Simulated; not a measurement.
## InP monolayer: modes against uniaxial strain along a, the zigzag direction, with the width clamped

Aim: how do the optical modes of InP monolayer shift and split under this strain?

Program: an electronic-structure code. Level of theory: DFT PBE, scalar-relativistic, plane waves, PAW; PAW set soft_1. Results are calculated unless marked as measured.

Most raw output is cut from this account.

**1. The starting structure**

The cell holds 2 atoms: 1 In and 1 P. Its edges and angles: a = 4.250 Å, b = 4.250 Å, c = 24.800 Å, α = 90.0°, β = 90.0°, γ = 120.0°. Vacuum lies along c. The height across the vacuum is the one that the program set for its solve, not the one typed.

**2. Relaxation**

Harmonic phonons are second derivatives at a point where the forces vanish, and they are wanted at zero stress, so atoms and cell are relaxed first. The program lengthens the typed cell of 20.0 Å along the normal to 24.8 Å, as its cut-off of the electrostatics needs, and moves no atom.

The input, input.yaml:

```yaml
crystal:
  lattice:
    - [4.25, 0.0, 0.0]
    - [-2.125, 3.68061, 0.0]
    - [0.0, 0.0, 20.0]
  atoms:
    - { symbol: In, position: [0.333333, 0.666667, 0.5125] }
    - { symbol: P, position: [0.666667, 0.333333, 0.4875] }
  periodic: [true, true, false]
kpoints:
  mp_grid: { grid: [9, 9, 1] }
hamiltonian:
  xc: pbe
  pseudopotentials: { kind: paw, paw: { folder: soft_1 } }
scf:
  occupations: { method: gaussian, width: 0.02 }
output:
  forces: true
  stress: true
  eigenvalues: true
  write_density: true
  write_potential: true
  elf: true
  volumetric_format: npy
relax:
  adjacent_minimum: "off"
  f_tol: 0.005
  max_steps: 80
  cell: { stress_2d_tol: 0.02 }
```

Started as:

```bash
> dft run input.yaml --threads 4 --pin off --max-ram 16384MiB --backend cpu --events-out ev --progress --plain --runs-dir out
```

Run time: 8.9 s. Hardware: 4 threads of Arm Neoverse V2, shared host; peak memory 0.6 GiB; 33 s of CPU time.

Relaxation path:

| step | energy less that of the first step (eV) | largest force component (eV/Å) | volume (Å³) |
| --- | --- | --- | --- |
| 1 | 0.0000 | 0.0472 | 387.94 |
| 2 | -0.0031 | 0.0157 | 384.49 |
| 3 | -0.0035 | 0.0003 | 382.86 |
| 4* | -0.0034 | 0.0003 | 382.86 |

Relaxation steps marked * repeat the geometry before them on a plane-wave basis chosen anew for their cell, so energy and pressure can jump there.

The run keeps the 6 symmetry operations that it works with, so distortions that break them were not tested.

| cell as run | before | after | change |
| --- | --- | --- | --- |
| a (Å) | 4.250 | 4.222 | -0.7 % |
| b (Å) | 4.250 | 4.222 | -0.7 % |

Final coordinates:

```cif
data_structure
_symmetry_space_group_name_H-M 'P 1'
_symmetry_Int_Tables_number 1
_cell_length_a 4.2221
_cell_length_b 4.2221
_cell_length_c 24.8000
_cell_angle_alpha 90.000
_cell_angle_beta 90.000
_cell_angle_gamma 120.000
_cell_volume 382.86
loop_
_atom_site_label
_atom_site_type_symbol
_atom_site_fract_x
_atom_site_fract_y
_atom_site_fract_z
_atom_site_occupancy
In1 In 0.33333 0.66667 0.41313 1
P2 P 0.66667 0.33333 0.39333 1
```

This step gave:

```yaml
gap_on_the_k_mesh: 1.038 eV
area_per_atom: 7.719 Å²
```

Electrostatic potential energy in the ac plane at fractional y = 0.333, with atoms of P within 0.2 Å of it. With pseudopotentials it is smooth inside the atoms' cores, unlike the true potential.

Values in eV, 24 rows by 14 columns, each cell a mean:
```
 0.5  0.5  0.5  0.5  0.5  0.5  0.5  0.5  0.5  0.5  0.5  0.5  0.5  0.5
 0.4  0.4  0.4  0.4  0.4  0.4  0.4  0.4  0.4  0.4  0.4  0.4  0.4  0.4
-0.2 -0.2 -0.2 -0.2 -0.2 -0.2 -0.2 -0.2 -0.2 -0.2 -0.2 -0.2 -0.2 -0.2
-0.5 -0.5 -0.5 -0.5 -0.5 -0.5 -0.5 -0.5 -0.5 -0.5 -0.5 -0.5 -0.5 -0.5
-0.5 -0.5 -0.5 -0.5 -0.5 -0.5 -0.5 -0.5 -0.5 -0.5 -0.5 -0.5 -0.5 -0.5
-0.5 -0.5 -0.5 -0.5 -0.5 -0.5 -0.5 -0.5 -0.5 -0.5 -0.5 -0.5 -0.5 -0.5
-0.5 -0.5 -0.5 -0.5 -0.5 -0.5 -0.5 -0.5 -0.5 -0.5 -0.5 -0.5 -0.5 -0.5
-0.5 -0.5 -0.5 -0.5 -0.5 -0.5 -0.5 -0.5 -0.5 -0.5 -0.5 -0.5 -0.5 -0.5
-0.5 -0.5 -0.5 -0.5 -0.5 -0.5 -0.5 -0.5 -0.5 -0.5 -0.5 -0.5 -0.5 -0.5
-0.5 -0.5 -0.5 -0.5 -0.5 -0.5 -0.5 -0.5 -0.5 -0.5 -0.5 -0.5 -0.5 -0.5
-0.5 -0.5 -0.5 -0.5 -0.5 -0.5 -0.5 -0.5 -0.5 -0.4 -0.4 -0.5 -0.5 -0.5
-0.6 -0.6 -0.7 -0.6 -0.6 -0.5 -0.4 -0.3 -0.3 -0.3 -0.3 -0.3 -0.4 -0.5
-1.1 -1.5 -1.7 -1.6 -1.3 -0.8 -0.5 -0.2 -0.1 -0.1 -0.1 -0.2 -0.4 -0.7
-3.8 -5.0 -5.9 -5.5 -4.3 -3.2 -3.7 -5.4 -6.4 -6.8 -6.6 -5.8 -4.1 -3.1
-4.4 -5.0 -5.7 -5.4 -4.6 -5.5 -8.8 -9.8 -9.8 -9.8 -9.8 -9.8 -9.4 -6.4
-0.9 -0.9 -1.1 -1.0 -0.9 -1.1 -2.1 -4.1 -5.3 -5.9 -5.6 -4.6 -2.7 -1.3
 0.3  0.3  0.2  0.3  0.3  0.4  0.5  0.5  0.5  0.5  0.5  0.5  0.5  0.4
 0.5  0.5  0.5  0.5  0.5  0.5  0.5  0.5  0.5  0.5  0.5  0.5  0.5  0.5
 0.5  0.5  0.5  0.5  0.5  0.5  0.5  0.5  0.5  0.5  0.5  0.5  0.5  0.5
 0.5  0.5  0.5  0.5  0.5  0.5  0.5  0.5  0.5  0.5  0.5  0.5  0.5  0.5
 0.5  0.5  0.5  0.5  0.5  0.5  0.5  0.5  0.5  0.5  0.5  0.5  0.5  0.5
 0.5  0.5  0.5  0.5  0.5  0.5  0.5  0.5  0.5  0.5  0.5  0.5  0.5  0.5
 0.5  0.5  0.5  0.5  0.5  0.5  0.5  0.5  0.5  0.5  0.5  0.5  0.5  0.5
 0.5  0.5  0.5  0.5  0.5  0.5  0.5  0.5  0.5  0.5  0.5  0.5  0.5  0.5
```
Columns run along a (4.2 Å; values clipped at the 3rd and 97th percentile), rows up along c (24.8 Å). Atoms in or near the plane, at fractional coordinates: P at (0.67, 0.39).

ELF in the ac plane at fractional y = 0.333, with atoms of P within 0.2 Å of it. It is the smooth field of the valence electrons, not physical close to the nuclei.

Ten even steps from '_' (0.00) to '@' (0.88), each cell a mean:
```
____________________________
____________________________
____________________________
____________________________
____________________________
____________________________
____________________________
____________________________
____________________________
____________________________
____________________________
________________......______
::......::::--==========--::
==--::::--++##%%%%##%%%%##**
==::::::==##%%%%==..::##@@%%
--..__..::++%%@@@@@@@@@@%%**
__________..--==++****++--::
__________________..________
____________________________
____________________________
____________________________
____________________________
____________________________
____________________________
```
Columns run along a (4.2 Å), rows up along c (24.8 Å). Atoms in or near the plane, at fractional coordinates: P at (0.67, 0.39).

Valence density in the ac plane at fractional y = 0.333, with atoms of P within 0.2 Å of it. It is the smooth field of the valence electrons, not physical close to the nuclei.

Values in e/Å³, 24 rows by 14 columns, each cell a mean:
```
0.00 0.00 0.00 0.00 0.00 0.00 0.00 0.00 0.00 0.00 0.00 0.00 0.00 0.00
0.00 0.00 0.00 0.00 0.00 0.00 0.00 0.00 0.00 0.00 0.00 0.00 0.00 0.00
0.00 0.00 0.00 0.00 0.00 0.00 0.00 0.00 0.00 0.00 0.00 0.00 0.00 0.00
0.00 0.00 0.00 0.00 0.00 0.00 0.00 0.00 0.00 0.00 0.00 0.00 0.00 0.00
0.00 0.00 0.00 0.00 0.00 0.00 0.00 0.00 0.00 0.00 0.00 0.00 0.00 0.00
0.00 0.00 0.00 0.00 0.00 0.00 0.00 0.00 0.00 0.00 0.00 0.00 0.00 0.00
0.00 0.00 0.00 0.00 0.00 0.00 0.00 0.00 0.00 0.00 0.00 0.00 0.00 0.00
0.00 0.00 0.00 0.00 0.00 0.00 0.00 0.00 0.00 0.00 0.00 0.00 0.00 0.00
0.00 0.00 0.00 0.00 0.00 0.00 0.00 0.00 0.00 0.00 0.00 0.00 0.00 0.00
0.00 0.00 0.00 0.00 0.00 0.00 0.00 0.00 0.00 0.00 0.00 0.00 0.00 0.00
0.00 0.00 0.00 0.00 0.00 0.00 0.00 0.00 0.00 0.00 0.00 0.00 0.00 0.00
0.00 0.00 0.00 0.00 0.00 0.00 0.00 0.00 0.00 0.00 0.00 0.00 0.00 0.00
0.02 0.02 0.02 0.02 0.02 0.03 0.03 0.03 0.03 0.04 0.03 0.03 0.03 0.03
0.14 0.14 0.15 0.14 0.14 0.17 0.22 0.31 0.37 0.38 0.38 0.33 0.24 0.18
0.20 0.16 0.15 0.15 0.18 0.28 0.46 0.65 0.51 0.32 0.43 0.64 0.53 0.33
0.05 0.04 0.03 0.03 0.05 0.08 0.14 0.25 0.34 0.38 0.36 0.28 0.17 0.10
0.01 0.00 0.00 0.00 0.00 0.01 0.01 0.02 0.02 0.02 0.02 0.02 0.01 0.01
0.00 0.00 0.00 0.00 0.00 0.00 0.00 0.00 0.00 0.00 0.00 0.00 0.00 0.00
0.00 0.00 0.00 0.00 0.00 0.00 0.00 0.00 0.00 0.00 0.00 0.00 0.00 0.00
0.00 0.00 0.00 0.00 0.00 0.00 0.00 0.00 0.00 0.00 0.00 0.00 0.00 0.00
0.00 0.00 0.00 0.00 0.00 0.00 0.00 0.00 0.00 0.00 0.00 0.00 0.00 0.00
0.00 0.00 0.00 0.00 0.00 0.00 0.00 0.00 0.00 0.00 0.00 0.00 0.00 0.00
0.00 0.00 0.00 0.00 0.00 0.00 0.00 0.00 0.00 0.00 0.00 0.00 0.00 0.00
0.00 0.00 0.00 0.00 0.00 0.00 0.00 0.00 0.00 0.00 0.00 0.00 0.00 0.00
```
Columns run along a (4.2 Å), rows up along c (24.8 Å). Atoms in or near the plane, at fractional coordinates: P at (0.67, 0.39).

**3. Tight relaxation**

Phonons need small forces and stress, so the relaxation is finished with tight tolerances on 9×9×1 k points.

input.yaml, the sections that differ from step 2:

```yaml
crystal:
  lattice:
    - [4.2220820333, 0.0, 0.0]
    - [-2.1110410166, 3.6564302977, 0.0]
    - [0.0, 0.0, 24.8]
  atoms:
    - { symbol: In, position: [0.3333333333, 0.6666666667, 0.4131257197] }
    - { symbol: P, position: [0.6666666667, 0.3333333333, 0.3933258932] }
  periodic: [true, true, false]
scf:
  occupations: { method: fixed }
relax:
  adjacent_minimum: "off"
  f_tol: 0.001
  max_steps: 60
  cell: { stress_2d_tol: 0.002 }
# kpoints, hamiltonian, output: as in step 2
```

The job ended after 9 s (4 threads; peak memory 0.59 GiB).

Little changed from the start: no atom moved by 0.005 Å and no cell edge by 0.1 %.

Numbers from this step:

| Item | Value |
| --- | --- |
| gap on the k-mesh | 1.036 eV |
| area per atom | 7.72 Å² |

Electrostatic potential energy in the ac plane at fractional y = 0.333, with atoms of P within 0.2 Å of it. With pseudopotentials it is smooth inside the atoms' cores, unlike the true potential.

Values in eV, 24 rows by 14 columns, each cell a mean:
```
 0.5  0.5  0.5  0.5  0.5  0.5  0.5  0.5  0.5  0.5  0.5  0.5  0.5  0.5
 0.4  0.4  0.4  0.4  0.4  0.4  0.4  0.4  0.4  0.4  0.4  0.4  0.4  0.4
-0.2 -0.2 -0.2 -0.2 -0.2 -0.2 -0.2 -0.2 -0.2 -0.2 -0.2 -0.2 -0.2 -0.2
-0.5 -0.5 -0.5 -0.5 -0.5 -0.5 -0.5 -0.5 -0.5 -0.5 -0.5 -0.5 -0.5 -0.5
-0.5 -0.5 -0.5 -0.5 -0.5 -0.5 -0.5 -0.5 -0.5 -0.5 -0.5 -0.5 -0.5 -0.5
-0.5 -0.5 -0.5 -0.5 -0.5 -0.5 -0.5 -0.5 -0.5 -0.5 -0.5 -0.5 -0.5 -0.5
-0.5 -0.5 -0.5 -0.5 -0.5 -0.5 -0.5 -0.5 -0.5 -0.5 -0.5 -0.5 -0.5 -0.5
-0.5 -0.5 -0.5 -0.5 -0.5 -0.5 -0.5 -0.5 -0.5 -0.5 -0.5 -0.5 -0.5 -0.5
-0.5 -0.5 -0.5 -0.5 -0.5 -0.5 -0.5 -0.5 -0.5 -0.5 -0.5 -0.5 -0.5 -0.5
-0.5 -0.5 -0.5 -0.5 -0.5 -0.5 -0.5 -0.5 -0.5 -0.5 -0.5 -0.5 -0.5 -0.5
-0.5 -0.5 -0.5 -0.5 -0.5 -0.5 -0.5 -0.5 -0.5 -0.4 -0.4 -0.5 -0.5 -0.5
-0.6 -0.6 -0.7 -0.6 -0.6 -0.5 -0.4 -0.3 -0.3 -0.3 -0.3 -0.3 -0.4 -0.5
-1.1 -1.5 -1.7 -1.6 -1.3 -0.8 -0.5 -0.2 -0.1 -0.1 -0.1 -0.2 -0.4 -0.7
-3.8 -5.0 -5.9 -5.5 -4.3 -3.2 -3.7 -5.4 -6.4 -6.8 -6.6 -5.8 -4.1 -3.1
-4.4 -5.0 -5.7 -5.4 -4.6 -5.5 -8.8 -9.8 -9.8 -9.8 -9.8 -9.8 -9.4 -6.4
-0.9 -0.9 -1.1 -1.0 -0.9 -1.1 -2.1 -4.1 -5.3 -5.9 -5.6 -4.6 -2.7 -1.3
 0.3  0.3  0.2  0.3  0.3  0.4  0.5  0.5  0.5  0.5  0.5  0.5  0.5  0.4
 0.5  0.5  0.5  0.5  0.5  0.5  0.5  0.5  0.5  0.5  0.5  0.5  0.5  0.5
 0.5  0.5  0.5  0.5  0.5  0.5  0.5  0.5  0.5  0.5  0.5  0.5  0.5  0.5
 0.5  0.5  0.5  0.5  0.5  0.5  0.5  0.5  0.5  0.5  0.5  0.5  0.5  0.5
 0.5  0.5  0.5  0.5  0.5  0.5  0.5  0.5  0.5  0.5  0.5  0.5  0.5  0.5
 0.5  0.5  0.5  0.5  0.5  0.5  0.5  0.5  0.5  0.5  0.5  0.5  0.5  0.5
 0.5  0.5  0.5  0.5  0.5  0.5  0.5  0.5  0.5  0.5  0.5  0.5  0.5  0.5
 0.5  0.5  0.5  0.5  0.5  0.5  0.5  0.5  0.5  0.5  0.5  0.5  0.5  0.5
```
Columns run along a (4.2 Å; values clipped at the 3rd and 97th percentile), rows up along c (24.8 Å). Atoms in or near the plane, at fractional coordinates: P at (0.67, 0.39).

ELF in the ac plane at fractional y = 0.333, with atoms of P within 0.2 Å of it. It is the smooth field of the valence electrons, not physical close to the nuclei.

Values, 24 rows by 14 columns, each cell a mean:
```
0.00 0.00 0.00 0.00 0.00 0.00 0.00 0.00 0.00 0.00 0.00 0.00 0.00 0.00
0.00 0.00 0.00 0.00 0.00 0.00 0.00 0.00 0.00 0.00 0.00 0.00 0.00 0.00
0.00 0.00 0.00 0.00 0.00 0.00 0.00 0.00 0.00 0.00 0.00 0.00 0.00 0.00
0.00 0.00 0.00 0.00 0.00 0.00 0.00 0.00 0.00 0.00 0.00 0.00 0.00 0.00
0.00 0.00 0.00 0.00 0.00 0.00 0.00 0.00 0.00 0.00 0.00 0.00 0.00 0.00
0.00 0.00 0.00 0.00 0.00 0.00 0.00 0.00 0.00 0.00 0.00 0.00 0.00 0.00
0.00 0.00 0.00 0.00 0.00 0.00 0.00 0.00 0.00 0.00 0.00 0.00 0.00 0.00
0.00 0.00 0.00 0.00 0.00 0.00 0.00 0.00 0.00 0.00 0.00 0.00 0.00 0.00
0.00 0.00 0.00 0.00 0.00 0.00 0.00 0.00 0.00 0.00 0.00 0.00 0.00 0.00
0.00 0.00 0.00 0.00 0.00 0.00 0.00 0.00 0.00 0.00 0.00 0.00 0.00 0.00
0.00 0.00 0.00 0.00 0.00 0.00 0.00 0.01 0.01 0.01 0.01 0.01 0.00 0.00
0.03 0.03 0.03 0.03 0.03 0.04 0.05 0.07 0.09 0.10 0.09 0.08 0.06 0.04
0.19 0.17 0.16 0.17 0.18 0.23 0.29 0.36 0.40 0.42 0.41 0.37 0.31 0.25
0.36 0.27 0.25 0.26 0.32 0.49 0.65 0.73 0.72 0.69 0.71 0.73 0.68 0.56
0.43 0.25 0.21 0.23 0.36 0.64 0.79 0.72 0.35 0.14 0.24 0.63 0.81 0.72
0.30 0.13 0.07 0.10 0.24 0.51 0.71 0.84 0.87 0.88 0.88 0.85 0.76 0.59
0.06 0.02 0.01 0.01 0.05 0.15 0.29 0.44 0.52 0.56 0.54 0.47 0.34 0.19
0.00 0.00 0.00 0.00 0.00 0.01 0.03 0.06 0.08 0.09 0.08 0.06 0.04 0.02
0.00 0.00 0.00 0.00 0.00 0.00 0.00 0.00 0.00 0.00 0.00 0.00 0.00 0.00
0.00 0.00 0.00 0.00 0.00 0.00 0.00 0.00 0.00 0.00 0.00 0.00 0.00 0.00
0.00 0.00 0.00 0.00 0.00 0.00 0.00 0.00 0.00 0.00 0.00 0.00 0.00 0.00
0.00 0.00 0.00 0.00 0.00 0.00 0.00 0.00 0.00 0.00 0.00 0.00 0.00 0.00
0.00 0.00 0.00 0.00 0.00 0.00 0.00 0.00 0.00 0.00 0.00 0.00 0.00 0.00
0.00 0.00 0.00 0.00 0.00 0.00 0.00 0.00 0.00 0.00 0.00 0.00 0.00 0.00
```
Columns run along a (4.2 Å), rows up along c (24.8 Å). Atoms in or near the plane, at fractional coordinates: P at (0.67, 0.39).

Valence density in the ac plane at fractional y = 0.333, with atoms of P within 0.2 Å of it. It is the smooth field of the valence electrons, not physical close to the nuclei.

Ten steps, logarithmic in the rise over the least value, from '0' (0.00 e/Å³) to '9' (0.65 e/Å³), each cell a mean:
```
00000000000000
00000000000000
00000000000000
00000000000000
00000000000000
00000000000000
00000000000000
00000000000000
00000000000000
00000000000000
00000000000000
00000000000000
33333333344333
66666778888877
77667899989998
44334567888876
10001122233221
00000000000000
00000000000000
00000000000000
00000000000000
00000000000000
00000000000000
00000000000000
```
Columns run along a (4.2 Å), rows up along c (24.8 Å). Atoms in or near the plane, at fractional coordinates: P at (0.67, 0.39).

The largest force component left is 3.5e-4 meV/Å, within the tolerances set.

**4. Modes at rest**

The force constants come from the linear response of the density to a displacement.

The modes at rest are the reference of the series.

input.yaml, the sections that differ from step 3:

```yaml
crystal:
  lattice:
    - [4.2224802749, 0.0, 0.0]
    - [-2.1112401374, 3.6567751851, 0.0]
    - [0.0, 0.0, 24.8]
  atoms:
    - { symbol: In, position: [0.3333333333, 0.6666666667, 0.4131227579] }
    - { symbol: P, position: [0.6666666667, 0.3333333333, 0.393328855] }
  periodic: [true, true, false]
output:
  eigenvalues: true
phonons:
  method: dfpt
# kpoints, hamiltonian, scf: as in step 3
# relax: removed
```

It took 16 s on 4 threads; peak memory 0.98 GiB.

This step gave:

* sum-rule residual before enforcement: 8.84e-5 eV/Å²
* point group: 3m
* highest optical mode at the zone centre (no LO-TO term): 333.5 cm⁻¹
* lowest optical zone-centre mode: 129.9 cm⁻¹

Without the LO-TO term. Patterns of degenerate modes are one choice out of their space. Modes at Γ, with each element's share of the kinetic energy:

| mode | frequency (cm⁻¹) | symmetry | In % | P % |
| --- | --- | --- | --- | --- |
| 1 | 0.0 | acoustic | 79 | 21 |
| 2 | 0.0 | acoustic | 79 | 21 |
| 3 | 0.0 | acoustic | 79 | 21 |
| 4 | 129.9 | A1 | 21 | 79 |
| 5 | 333.5 | E | 21 | 79 |
| 6 | 333.5 | E | 21 | 79 |

Displacements in mode 4 (129.9 cm⁻¹), the largest set to 1:
```
In1  0.00  0.00 -0.27
P2   0.00  0.00  1.00
```

Displacements in mode 5 (333.5 cm⁻¹), the largest set to 1:
```
In1  0.00 -0.27  0.00
P2   0.00  1.00  0.00
```

Before it was imposed, the acoustic sum rule was missed by 8.8e-5 eV/Å². Small misses are needed for a sound result but don't prove that mesh and cutoff are converged. The lowest optical mode is real, 130 cm⁻¹.

**5. A member of the series: uniaxial strain of +5 % along a, the zigzag direction, with the width clamped**

The cell takes a uniaxial strain of +5 % along a, the zigzag direction, with the width clamped. The cell is held, and the atoms relax in it.

input.yaml, the sections that differ from step 4:

```yaml
crystal:
  lattice:
    - [4.4336042885, 0.0, 0.0]
    - [-2.2168021443, 3.6567751851, 0.0]
    - [0.0, 0.0, 24.8]
  atoms:
    - { symbol: In, position: [0.3310224906, 0.6620449812, 0.4119559696] }
    - { symbol: P, position: [0.6689775094, 0.3379550188, 0.3944956433] }
  periodic: [true, true, false]
scf:
  occupations: { method: gaussian, width: 0.02 }
output:
  forces: true
  stress: true
  eigenvalues: true
relax:
  adjacent_minimum: "off"
  f_tol: 0.001
  max_steps: 60
# kpoints, hamiltonian: as in step 4
# phonons: removed
```

Wall time 12 s (4 threads); peak memory 0.66 GiB.

Step by step:

| step | energy less that of the first step (eV) | largest force component (eV/Å) |
| --- | --- | --- |
| 1 | 0.0000 | 0.0616 |
| 2 | -0.0003 | 0.0040 |
| 3 | -0.0003 | 0.0008 |

The run keeps the 2 symmetry operations that it works with, so distortions that break them were not tested.

Final coordinates:

```
In P
1.0
     4.43360    0.00000    0.00000
    -2.21680    3.65678    0.00000
     0.00000    0.00000   24.80000
In P
1 1
Direct
  0.33052 0.66105 0.41175
  0.66948 0.33895 0.39471
```

This step gave:

```yaml
gap_on_the_k_mesh: 0.4646 eV
area_per_atom: 8.106 Å²
```

The largest force component left is 0.85 meV/Å.

**6. Zone-centre modes of the member: uniaxial strain of +5 % along a, the zigzag direction, with the width clamped**

The zone-centre modes follow for uniaxial strain of +5 % along a, the zigzag direction, with the width clamped.

input.yaml, the sections that differ from step 5:

```yaml
crystal:
  lattice:
    - [4.4336042885, 0.0, 0.0]
    - [-2.2168021443, 3.6567751851, 0.0]
    - [0.0, 0.0, 24.8]
  atoms:
    - { symbol: In, position: [0.3305225689, 0.6610451378, 0.4117456426] }
    - { symbol: P, position: [0.6694774311, 0.3389548622, 0.3947059703] }
  periodic: [true, true, false]
scf:
  occupations: { method: fixed }
output:
  eigenvalues: true
phonons:
  method: dfpt
# kpoints, hamiltonian: as in step 5
# relax: removed
```

It took 23 s on 4 threads; peak memory 1 GiB.

Numbers from this step:

```yaml
sum_rule_residual_before_enforcement: 7.12e-5 eV/Å²
point_group: m
highest_optical_mode_at_the_zone_centre_no_lo_to_term: 309.5 cm⁻¹
lowest_optical_zone_centre_mode: 115.8 cm⁻¹
```

Without the LO-TO term. Patterns of degenerate modes are one choice out of their space. The modes at Γ (shares of kinetic energy by element, %):

| mode | frequency (cm⁻¹) | symmetry | In % | P % |
| --- | --- | --- | --- | --- |
| 1 | 0.0 | acoustic | 79 | 21 |
| 2 | 0.0 | acoustic | 79 | 21 |
| 3 | 0.0 | acoustic | 79 | 21 |
| 4 | 115.8 | A' | 21 | 79 |
| 5 | 298.9 | A'' | 21 | 79 |
| 6 | 309.5 | A' | 21 | 79 |

The lowest optical mode is real, 116 cm⁻¹, and the highest lies at 309.5 cm⁻¹.

For the highest optical mode at the zone centre (no LO-TO term), step 4 gave 333 cm⁻¹; this run, with strain 5 %, gives 310 cm⁻¹ (-7 %).

(Part 1 of 2 ends here.)

[Logs are printed without paths, hosts, clocks, repeated set-up lines and the standing remarks that a program may print on its own settings, such as how far it seeks lower states.]

[Hosts, paths, dates, database ids (printed as entryN), source tags and the programs' standing remarks are cut or masked in the printed files.]
